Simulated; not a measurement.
# Grüneisen parameters and expansion of BiAs (hypothetical, Fm-3m)

Which modes of BiAs (hypothetical) drive its thermal expansion? The crystal structure is hypothetical: it was made by swapping elements on a known structure type.

Main program and level: unnamed code; DFT PBEsol, scalar-relativistic, plane waves, PAW.

### Step 1. The structure

It takes space group R-3m (No. 166, trigonal). The conventional cell has a = 4.156 Å, b = 4.156 Å, c = 11.189 Å, α = 90.00°, β = 90.00°, γ = 120.00°. Nearest to Bi lie 6 As at 3.04 Å. As has 6 Bi at 3.04 Å nearest. Farther neighbours are not listed.

### Step 2. A first coarse run

Before spending time, one coarse run tells the gap and the pressure of the starting cell.

input.yaml

```yaml
crystal:
  lattice:
    - [2.07808, 1.19978, 3.72958]
    - [-2.07808, 1.19978, 3.72958]
    - [0.0, -2.39956, 3.72958]
  atoms:
    - { symbol: Bi, position: [0.5, 0.5, 0.5] }
    - { symbol: As, position: [0.0, 0.0, 0.0] }
kpoints:
  mp_grid: { grid: [6, 6, 6] }
hamiltonian:
  xc: pbesol
scf:
  occupations: { method: gaussian, width: 0.1 }
output:
  forces: true
  stress: true
  eigenvalues: true
```

Run with:

```console
$ dft run input.yaml --threads 4 --pin off --max-ram 8192MiB --backend cpu --events-out ev --progress --plain --runs-dir out
```

Numbers of over 12 decimals in the logs are rounded to 6 here.

The log of the run:

```text
Engine: dft, aarch64-unknown-linux-gnu
Pseudopotentials: kind: paw
Pseudopotential: Bi, paw, valence charge 15, recommended cutoff 420 eV (normal), Bi.paw
Pseudopotential: As, paw, valence charge 15, recommended cutoff 420 eV (normal), As.paw
Functional definition: PBEsol
  exchange = pbesol_x
  correlation = pbesol_c
Crystal: 2 atoms, lattice volume = 55.792 Å³
Basis set: ecut = 420 eV, 1087 PW (Γ), exchange–correlation on 60×60×60 points (8 copies of the dense FFT grid, shifted against one another)
Bands: 19, of which v1, the nominal top of the filled ones, is band 15 counted from 1 (14 counted from 0)
Symmetry: 12 space group operations
Space group: R-3m (ITA 166), of the structure as read, at distance tolerance 3.8e-5 Å
k-points: 32 of 216
Non-local potential: Bi, projectors of the file, l = 0: 2, l = 1: 2, l = 2: 2, l = 3: 2
Non-local potential: As, projectors of the file, l = 0: 2, l = 1: 2, l = 2: 3, l = 3: 1
PAW form: soft (Blöchl's): semilocal exchange-correlation on the pseudo side does not see the compensation charge
PAW frozen core: Bi, regenerated for the run's functional, and the local potential with it (the file was generated under x = pbe(κ = 0.804, μ = 0.219515), c = pbe(β = 0.066725))
PAW frozen core: As, regenerated for the run's functional, and the local potential with it (the file was generated under x = pbe(κ = 0.804, μ = 0.219515), c = pbe(β = 0.066725))
PAW one-centre angular grid: Bi, 590 points (default); XC on 64 Gauss nodes
PAW one-centre angular grid: As, 590 points (default); XC on 64 Gauss nodes
Initial density: superposition of atomic densities (neutral atoms: chi_scale 0, normalization atom), corrected by the library's trained network
Initial wavefunctions: pseudopotential atomic-orbital guess
Functional: x = pbesol(κ = 0.804, μ = 0.123457), c = pbesol(β = 0.046)
SCF iter   1: F=—  HF=-17054.918460 eV  |F-HF|=—  |Δ(HF+E_count)|=         —  Δρ=1.12e-3  dr2=5.86e-4  ethr=1.77e-3  ⟨swp⟩=5.8  Hψ=2841  notcnv=0
preconditioner: auto → Kerker (q_TF=auto, 2.460 Å⁻¹)  [metal: Δε(μ)=0.042 eV  Ē_g=9.213 eV  σ=0.100 eV  W_gap=0.23  n_scr=14 (ndim 8)  ℏωp=15.7 eV  f_vac=0.001  D(μ)=1.10/eV (n_scr^D=8)]
SCF iter   2: F=—  HF=-17054.917035 eV  |F-HF|=—  |Δ(HF+E_count)|=   1.43e-3  Δρ=8.19e-4  dr2=3.36e-4  ethr=1.95e-6  ⟨swp⟩=2.2  Hψ=1345  notcnv=0
SCF iter   3: F=—  HF=-17054.917015 eV  |F-HF|=—  |Δ(HF+E_count)|=   2.01e-5  Δρ=2.89e-4  dr2=6.33e-5  ethr=1.12e-6  ⟨swp⟩=2.0  Hψ=886  notcnv=0
SCF iter   4: F=—  HF=-17054.917021 eV  |F-HF|=—  |Δ(HF+E_count)|=   5.77e-6  Δρ=1.40e-4  dr2=1.58e-5  ethr=2.11e-7  ⟨swp⟩=1.0  Hψ=608  notcnv=0
SCF iter   5: F=—  HF=-17054.917022 eV  |F-HF|=—  |Δ(HF+E_count)|=   8.53e-7  Δρ=3.10e-5  dr2=7.22e-7  ethr=5.27e-8  ⟨swp⟩=1.9  Hψ=662  notcnv=0
SCF iter   6: F=-17054.917022 eV  HF=-17054.917022 eV  |F-HF|=1.74e-8  |Δ(HF+E_count)|=   3.21e-7  Δρ=7.73e-6  dr2=3.34e-8  ethr=3.33e-10  ⟨swp⟩=4.0  Hψ=2611  notcnv=0
SCF 1 converged in 6 iterations: F = -17054.917022 eV  dr2 = 3.34e-8
  greatest PAW one-centre occupation: 0.999 electrons in one spin orbital (limit 2), on the As atom at site 1 (counted from 0), in its partial waves of l = 2
SCF converged after 6 iterations
Free energy (F): -17054.917022 eV
Harris-Foulkes:  -17054.917022 eV  (|F-HF|=1.74e-8)
Internal energy: -17054.911538 eV  (E = F + TS)
E sigma→0 (E₀):  -17054.914280 eV
Entropy (-TS):   -0.005484 eV (-2.742 meV/atom)
Fermi energy:    9.986510 eV
--- Per-component energies (eV) ---
  E_band       = -339.512281
  E_kinetic    = 403.254979
  E_local      = -3221.003622  (includes V_loc(G=0)·N_el)
  E_nonlocal   = -105.823364
  E_hartree    = 1431.050339
  E_xc         = -228.369855
  E_vxc        = -222.519078  (∫ρ·V_xc dr)
  E_paw        = -12301.971034  (= ΣΔE_a)
  E_vpaw       = -55.522382  (= ΣTr[D̂ρ^β])
  E_aug_tail   = -0.000460  (compensation charges beyond the density's cutoff)
  E_ewald      = -3033.104701
  E_core_change = 1.056181  (= ΣΔE_core)
  E_smearing   = -0.005484  (= −TS)
  E_closure    = 0.000000  (closes the sum)
  Σ components = -17054.917022   (vs F -17054.917022, Δ=0.00e0)
--- Forces (eV/Å), atoms counted from 1 ---
  atom   1  Bi    -0.00000000     0.00000000    -0.00000000
  atom   2  As    -0.00000000     0.00000000     0.00000000
  max |Σ_I F_I| component: 3.37e-29 eV/Å
--- Stress (GPa, compression-positive) ---
       -2.473742      -0.000000       0.000000
       -0.000000      -2.473742      -0.000000
        0.000000      -0.000000      -6.684200
  P = ⅓ Tr σ = -3.8772 GPa (-38.772 kbar)
--- Band table (eV; the first three rows and the last of 32) ---
  k-point 0: bands = [... 11 lower, 3.2873, 7.7908, 8.8888, 8.8888, 13.5055, 13.5055, 13.8867, 15.0986]
  k-point 1: bands = [... 11 lower, 2.5590, 8.0159, 8.9085, 8.9186, 12.1556, 12.4975, 12.7444, 15.6039]
  k-point 2: bands = [... 11 lower, 0.9386, 8.4370, 9.1233, 9.1639, 10.4426, 11.0055, 11.1156, 16.3069]
  k-point 31: bands = [... 11 lower, -0.8381, 9.7534, 9.7534, 10.3140, 10.3859, 10.5683, 10.5683, 18.3504]
```

It took 1.2 s on 4 threads of Arm Neoverse V1, shared host; peak memory 0.35 GiB.

Numbers from this step:

| Quantity | Value |
| --- | --- |
| pressure | -3.877 GPa |
| volume per atom | 27.90 Å³ |
| gap on the k-mesh | 0 eV |

The start is under -3.9 GPa at this level and looks like a metal on this mesh.

### Step 3. Finding the static equilibrium

The vibrations must be taken about the equilibrium of this functional, not about the starting cell, so the structure is relaxed.

Changes to input.yaml since step 2:

```diff
@@ -9,3 +9,3 @@
 kpoints:
-  mp_grid: { grid: [6, 6, 6] }
+  mp_grid: { grid: [12, 12, 12] }
 hamiltonian:
@@ -18 +18,6 @@
   eigenvalues: true
+relax:
+  adjacent_minimum: "off"
+  f_tol: 0.005
+  max_steps: 80
+  cell: { stress_tol: 0.05 }
```

The log of the run:

```text
[...]
Crystal: 2 atoms, lattice volume = 55.792 Å³
Basis set: ecut = 420 eV, 1087 PW (Γ), exchange–correlation on 60×60×60 points (8 copies of the dense FFT grid, shifted against one another)
Bands: 19, of which v1, the nominal top of the filled ones, is band 15 counted from 1 (14 counted from 0)
Symmetry: 12 space group operations
[...]
k-points: 189 of 1728
[...]
SCF iter   1: F=—  HF=-17054.925829 eV  |F-HF|=—  |Δ(HF+E_count)|=         —  Δρ=1.48e-3  dr2=2.03e-3  ethr=1.77e-3  ⟨swp⟩=5.8  Hψ=16793  notcnv=0
[...]
SCF iter   6: F=-17054.924043 eV  HF=-17054.924043 eV  |F-HF|=3.93e-8  |Δ(HF+E_count)|=   2.30e-7  Δρ=1.34e-5  dr2=9.66e-8  ethr=3.33e-10  ⟨swp⟩=3.8  Hψ=15001  notcnv=0
SCF 1 converged in 6 iterations: F = -17054.924043 eV  dr2 = 9.66e-8
[...]
relax step   1: F+E_penalty+E_count = -17054.92404276 eV  Δ(F+E_penalty+E_count) = +0.000e0 eV  max|allowed force component| = 3.147e-30 eV/Å  Δτ_max = 0.0000 Å  P = -3.965 GPa  Ω = 55.792 Å³  (6 SCF iters, dr2 threshold 1.00e-7 eV, accepted)
Crystal: 2 atoms, lattice volume = 51.790 Å³
Basis set: ecut = 420 eV, 995 PW (Γ), exchange–correlation on 60×60×60 points (8 copies of the dense FFT grid, shifted against one another)
[...]
iter 1 solved again at ethr=2.01e-5 eV; its pass at ethr=3.10e-3 eV (dr2=6.03e-3 eV) is discarded
[...]
SCF iter   6: F=-17054.997207 eV  HF=-17054.997207 eV  |F-HF|=1.11e-8  |Δ(HF+E_count)|=   4.40e-8  Δρ=1.12e-5  dr2=7.18e-8  ethr=6.67e-10  ⟨swp⟩=7.0  Hψ=20215  notcnv=0
SCF 2 converged in 6 iterations: F = -17054.997207 eV  dr2 = 7.18e-8
relax step   2: F+E_penalty+E_count = -17054.99720682 eV  Δ(F+E_penalty+E_count) = -7.316e-2 eV  max|allowed force component| = 1.315e-28 eV/Å  Δτ_max = 0.0000 Å  P = +0.833 GPa  Ω = 51.790 Å³  energy of the carried Pulay correction = +6.897e-4 eV  (6 SCF iters, dr2 threshold 2.00e-7 eV, accepted)
Crystal: 2 atoms, lattice volume = 52.292 Å³
Basis set: ecut = 420 eV, 965 PW (Γ), exchange–correlation on 60×60×60 points (8 copies of the dense FFT grid, shifted against one another)
[...]
SCF iter   6: F=-17055.013814 eV  HF=-17055.013814 eV  |F-HF|=1.05e-9  |Δ(HF+E_count)|=   9.60e-8  Δρ=6.22e-6  dr2=1.94e-8  ethr=6.67e-10  ⟨swp⟩=6.1  Hψ=17766  notcnv=0
SCF 3 converged in 6 iterations: F = -17055.013814 eV  dr2 = 1.94e-8
relax step   3: F+E_penalty+E_count = -17055.01381354 eV  Δ(F+E_penalty+E_count) = -1.661e-2 eV  max|allowed force component| = 1.657e-29 eV/Å  Δτ_max = 0.0000 Å  P = +0.230 GPa  Ω = 52.292 Å³  energy of the carried Pulay correction = +6.034e-4 eV  (6 SCF iters, dr2 threshold 2.00e-7 eV, accepted)
[...]
relax step   4: F+E_penalty+E_count = -17055.01389923 eV  Δ(F+E_penalty+E_count) = -8.569e-5 eV  max|allowed force component| = 1.010e-28 eV/Å  Δτ_max = 0.0000 Å  P = -0.028 GPa  Ω = 52.483 Å³  energy of the carried Pulay correction = +5.698e-4 eV  (4 SCF iters, dr2 threshold 1.33e-7 eV, accepted)
[...]
SCF iter   6: F=-17055.013421 eV  HF=-17055.013421 eV  |F-HF|=3.64e-12  |Δ(HF+E_count)|=  1.86e-10  Δρ=1.75e-7  dr2=1.28e-11  ethr=1.00e-12  ⟨swp⟩=5.0  Hψ=18926  notcnv=0
SCF 5 converged in 6 iterations: F = -17055.013421 eV  dr2 = 1.28e-11
relax step   5: F+E_penalty+E_count = -17055.01342086 eV  Δ(F+E_penalty+E_count) = +4.784e-4 eV  max|allowed force component| = 4.207e-29 eV/Å  Δτ_max = 0.0000 Å  P = -0.031 GPa  Ω = 52.483 Å³  stress off target by 4.34e-2 GPa  SCF on the basis re-selected at this cell (its energy is not comparable with the rows above)  (6 SCF iters)
basis re-selected at this cell: Δ(F+E_penalty+E_count) = +4.784e-4 eV, ΔP = -0.002 GPa vs the last step (what re-selecting the basis moved, of the pressure what is left beyond the Pulay correction that the steps carried, after the strain that the cell walked since its last selection, with what the two solves' SCF thresholds leave and, on support functions, any second-order correction that the steps lacked; it is no m [...]
SCF converged after 6 iterations
Free energy (F): -17055.013421 eV
[...]
Internal energy: -17055.011636 eV  (E = F + TS)
E sigma→0 (E₀):  -17055.012528 eV
Entropy (-TS):   -0.001785 eV (-0.893 meV/atom)
Fermi energy:    10.967351 eV
[...]
--- Stress (GPa, compression-positive) ---
       -0.024586       0.000000      -0.000000
        0.000000      -0.024586       0.000000
       -0.000000       0.000000      -0.043372
  P = ⅓ Tr σ = -0.0308 GPa (-0.308 kbar)
--- Band table (eV; the first three rows and the last of 189) ---
  k-point 0: bands = [... 11 lower, 4.6637, 9.3433, 9.3480, 9.3480, 14.7722, 14.7722, 14.7739, 16.7084]
  k-point 1: bands = [... 11 lower, 4.3881, 9.3648, 9.3689, 9.4792, 14.3400, 14.4155, 14.4167, 16.5214]
  k-point 2: bands = [... 11 lower, 3.6817, 9.4340, 9.4377, 9.7637, 13.4909, 13.6396, 13.6402, 16.4618]
  k-point 188: bands = [... 11 lower, 0.0114, 10.2705, 10.2705, 10.7586, 11.0025, 11.0100, 11.0100, 19.8657]
--- Relaxed structure (4 steps of the walk, 4 accepted, 1 SCFs on fresh bases) ---
  F+E_penalty+E_count = -17055.01342086 eV   max|allowed force component| = 4.207e-29 eV/Å   (the final SCF, on the basis selected at the relaxed cell)
  cell:  # Å, volume = 52.4832 Å³
    - [2.100989, 1.213006, 3.432274]
    - [-2.100989, 1.213006, 3.432274]
    - [0, -2.426013, 3.432274]
  atoms:
    - { symbol: Bi, position: [0.500000, 0.500000, 0.5] }
    - { symbol: As, position: [0, 0, 0] }
```

The job ended after 14 s (4 threads; peak memory 0.51 GiB).

The steps of the relaxation:

```csv
step,energy less that of the first step (eV),largest force component (eV/Å),pressure (GPa),volume (Å³)
1,0.0000,0.0000,-3.97,55.79
2,-0.0732,0.0000,0.83,51.79
3,-0.0898,0.0000,0.23,52.29
4,-0.0899,0.0000,-0.03,52.48
5*,-0.0894,0.0000,-0.03,52.48
```

Relaxation steps marked * repeat the geometry before them on a plane-wave basis chosen anew for their cell, so energy and pressure can jump there.

The run keeps the 12 symmetry operations that it works with, so distortions that break them were not tested.

| cell as run | before | after | change |
| --- | --- | --- | --- |
| a (Å) | 4.435 | 4.203 | -5.2 % |
| b (Å) | 4.435 | 4.203 | -5.2 % |
| c (Å) | 4.435 | 4.203 | -5.2 % |
| α (°) | 55.88 | 59.98 | +7.3 % |
| β (°) | 55.88 | 59.98 | +7.3 % |
| γ (°) | 55.88 | 59.98 | +7.3 % |
| volume (Å³/atom) | 27.90 | 26.24 | -5.9 % |

The relaxed structure:

```xyz
2
Lattice="2.1010 1.2130 3.4323 -2.1010 1.2130 3.4323 0.0000 -2.4260 3.4323" Properties=species:S:1:pos:R:3 pbc="T T T"
Bi    0.0000    0.0000    5.1484
As    0.0000    0.0000    0.0000
```

Numbers from this step:

```
pressure          : -0.03085 GPa
volume per atom   : 26.24 Å³
gap on the k-mesh : 0.08795 eV
```

The relaxation ends with a pressure of -0.03 GPa.

### Step 4. A second relaxation

The relaxation is run once more from where the first one ended, as the script does after a large change of volume or of the gap, with mesh and occupations reviewed.

input.yaml, the sections that differ from step 3:

```yaml
crystal:
  lattice:
    - [2.1009886382, 1.2130063558, 3.4322735359]
    - [-2.1009886382, 1.2130063558, 3.4322735359]
    - [0.0, -2.4260127116, 3.4322735359]
  atoms:
    - { symbol: Bi, position: [0.5, 0.5, 0.5] }
    - { symbol: As, position: [0.0, 0.0, 0.0] }
scf:
  occupations: { method: gaussian, width: 0.01 }
output:
  forces: true
  stress: true
  eigenvalues: true
  write_density: true
  write_potential: true
  elf: true
  volumetric_format: npy
# kpoints, hamiltonian, relax: as in step 3
```

The log of the run:

```text
[...]
Crystal: 2 atoms, lattice volume = 52.483 Å³
Basis set: ecut = 420 eV, 965 PW (Γ), exchange–correlation on 60×60×60 points (8 copies of the dense FFT grid, shifted against one another)
Bands: 19, of which v1, the nominal top of the filled ones, is band 15 counted from 1 (14 counted from 0)
Symmetry: 12 space group operations
[...]
k-points: 189 of 1728
[...]
SCF iter   1: F=—  HF=-17055.013924 eV  |F-HF|=—  |Δ(HF+E_count)|=         —  Δρ=1.13e-3  dr2=5.11e-4  ethr=1.77e-3  ⟨swp⟩=6.5  Hψ=16860  notcnv=0
[...]
SCF iter   6: F=-17055.012864 eV  HF=-17055.012864 eV  |F-HF|=3.31e-10  |Δ(HF+E_count)|=  3.75e-10  Δρ=6.78e-7  dr2=2.18e-10  ethr=1.20e-11  ⟨swp⟩=6.0  Hψ=22725  notcnv=0
SCF 1 converged in 6 iterations: F = -17055.012864 eV  dr2 = 2.18e-10
[...]
relax step   1: F+E_penalty+E_count = -17055.01286403 eV  Δ(F+E_penalty+E_count) = +0.000e0 eV  max|allowed force component| = 1.578e-30 eV/Å  Δτ_max = 0.0000 Å  P = -0.019 GPa  Ω = 52.483 Å³  (6 SCF iters, dr2 threshold 1.00e-7 eV, accepted)
[...]
SCF iter   1: F=—  HF=-17055.012861 eV  |F-HF|=—  |Δ(HF+E_count)|=         —  Δρ=9.16e-7  dr2=3.78e-10  ethr=1.15e-7  ⟨swp⟩=3.9  Hψ=27600  notcnv=0
eigensolver tolerance schedule: the retry pair's looser diagonalisation over-reported the residual by 91174.05 of it (diagonalisation noise at an unbounded share of the residual, at the tolerance the schedule requests for it); recorded, not acted on — ethr = c·dr2/N_el stays at c = 1.0e-1
[...]
SCF iter   2: F=—  HF=-17055.012864 eV  |F-HF|=—  |Δ(HF+E_count)|=   3.41e-6  Δρ=5.37e-7  dr2=1.62e-10  ethr=1.26e-12  ⟨swp⟩=4.0  Hψ=10207  notcnv=0
[...]
SCF iter   8: F=-17055.012864 eV  HF=-17055.012864 eV  |F-HF|=3.64e-12  |Δ(HF+E_count)|=  7.28e-12  Δρ=6.93e-10  dr2=2.49e-16  ethr=1.00e-12  ⟨swp⟩=2.3  Hψ=10552  notcnv=0
SCF 2 converged in 8 iterations: F = -17055.012864 eV  dr2 = 2.49e-16
relax step   2: F+E_penalty+E_count = -17055.01286403 eV  Δ(F+E_penalty+E_count) = -2.474e-10 eV  max|allowed force component| = 1.352e-28 eV/Å  Δτ_max = 0.0000 Å  P = -0.019 GPa  Ω = 52.483 Å³  stress off target by 3.55e-2 GPa  SCF on the basis re-selected at this cell (its energy is not comparable with the rows above)  (8 SCF iters)
basis re-selected at this cell: Δ(F+E_penalty+E_count) = -2.474e-10 eV, ΔP = -0.000 GPa vs the last step (what re-selecting the basis moved, of the pressure what is left beyond the Pulay correction that the steps carried, after the strain that the cell walked since its last selection, with what the two solves' SCF thresholds leave and, on support functions, any second-order correction that the steps lacked; it is no  [...]
SCF converged after 8 iterations
Free energy (F): -17055.012864 eV
[...]
Internal energy: -17055.012864 eV  (E = F + TS)
E sigma→0 (E₀):  -17055.012864 eV
Fermi energy:    10.957330 eV
[...]
--- Stress (GPa, compression-positive) ---
       -0.011021       0.000000      -0.000000
       -0.000000      -0.011021       0.000000
        0.000000       0.000000      -0.035464
  P = ⅓ Tr σ = -0.0192 GPa (-0.192 kbar)
--- Band table (eV; the first three rows and the last of 189) ---
  k-point 0: bands = [... 11 lower, 4.6650, 9.3446, 9.3493, 9.3493, 14.7722, 14.7722, 14.7738, 16.7086]
  k-point 1: bands = [... 11 lower, 4.3894, 9.3661, 9.3702, 9.4805, 14.3401, 14.4155, 14.4166, 16.5214]
  k-point 2: bands = [... 11 lower, 3.6829, 9.4352, 9.4390, 9.7648, 13.4912, 13.6397, 13.6402, 16.4618]
  k-point 188: bands = [... 11 lower, 0.0142, 10.2728, 10.2728, 10.7588, 11.0036, 11.0090, 11.0090, 19.8667]
--- Relaxed structure (1 steps of the walk, 1 accepted, 1 SCFs on fresh bases) ---
[...]
cell:  # Å, volume = 52.4832 Å³
    - [2.100989, 1.213006, 3.4322735359]
    - [-2.100989, 1.213006, 3.4322735359]
    - [0.0, -2.426013, 3.4322735359]
  atoms:
    - { symbol: Bi, position: [0.500000, 0.500000, 0.500000] }
    - { symbol: As, position: [0.0, 0.0, 0.0] }
```

Elapsed: 6.3 s, on 4 threads; peak memory 0.5 GiB; 24 s of CPU time.

Little changed from the start: no atom moved by 0.005 Å and no cell edge by 0.1 %.

This step gave:

```
pressure          : -0.01917 GPa
gap on the k-mesh : 0.08748 eV
```

Valence density in the ac plane of the conventional cell at fractional y = 0.333, with atoms of Bi and As within 0.2 Å of it. It is the smooth field of the valence electrons, not physical close to the nuclei.

Ten steps, logarithmic in the rise over the least value, from '_' (0 e/Å³) to '@' (24 e/Å³), each cell a mean:
```
..........________..________
__________....::::--::::....
__________..::==++**++==::..
__________..--++######**--..
__________..--++**##**++--..
__________....--==++==--::..
__......____......::......__
..........__________________
..........__________________
..........__________________
..........__________________
..........__________________
..........__________________
____________....::::::......
__________....--++**++--::..
__________..::++%%@@@@**::..
__________..::==##@@%%++::..
__________....::--====::....
__......____..............__
..........__________________
..........__________________
..........__________________
..........__________________
..........__________________
```
Columns run along a (4.2 Å), rows up along c (10.3 Å), edges of the conventional cell, whose origin can differ from the input's. Atoms in or near the plane, at fractional coordinates: Bi at (0.67, 0.83), As at (0.67, 0.33).

ELF in the ac plane of the conventional cell at fractional y = 0.333, with atoms of Bi and As within 0.2 Å of it. It is the smooth field of the valence electrons, not physical close to the nuclei.

Ten even steps from '0' (0.04) to '9' (0.65), each cell a mean:
```
68887533333334
56665445565544
33333456434565
31113564121465
32123465212465
44444456555654
57776444555444
78887532222234
68887521000124
56765320000013
45554310000012
45554321111123
44544335666543
43434579999975
42224799877998
52124898434799
52124898535899
43234699989997
44444457898864
44554333444323
45554311000113
45554310000013
67776420000013
78887521111124
```
Columns run along a (4.2 Å), rows up along c (10.3 Å), edges of the conventional cell, whose origin can differ from the input's. Atoms in or near the plane, at fractional coordinates: Bi at (0.67, 0.83), As at (0.67, 0.33).

Electrostatic potential energy in the ac plane of the conventional cell at fractional y = 0.333, with atoms of Bi and As within 0.2 Å of it. With pseudopotentials it is smooth inside the atoms' cores, unlike the true potential.

Ten even steps from '0' (-53 eV) to '9' (15 eV), each cell a mean:
```
99999999999999
99999998767889
99999974101378
99999861000058
99999861000158
99999986323589
99999998888899
99999999999999
99999999999999
99999999999999
99999999999999
98889999999999
98889999999999
99999998888899
99999987787789
99999977999879
99999977999779
99999997777789
99999999989999
98889999999999
98889999999999
99999999999999
99999999999999
99999999999999
```
Columns run along a (4.2 Å; values clipped at the 3rd and 97th percentile), rows up along c (10.3 Å), edges of the conventional cell, whose origin can differ from the input's. Atoms in or near the plane, at fractional coordinates: Bi at (0.67, 0.83), As at (0.67, 0.33).

(Part 1 of 4 ends here.)

[Logs are printed without paths, hosts, clocks, repeated set-up lines and the standing remarks that a program may print on its own settings, such as how far it seeks lower states.]

[Hosts, paths, dates, database ids (printed as entryN), source tags and the programs' standing remarks are cut or masked in the printed files.]

[A step with changed settings may run another functional than the one named; its input shows which.]

[Of the runs on displaced cells, only some may be shown.]
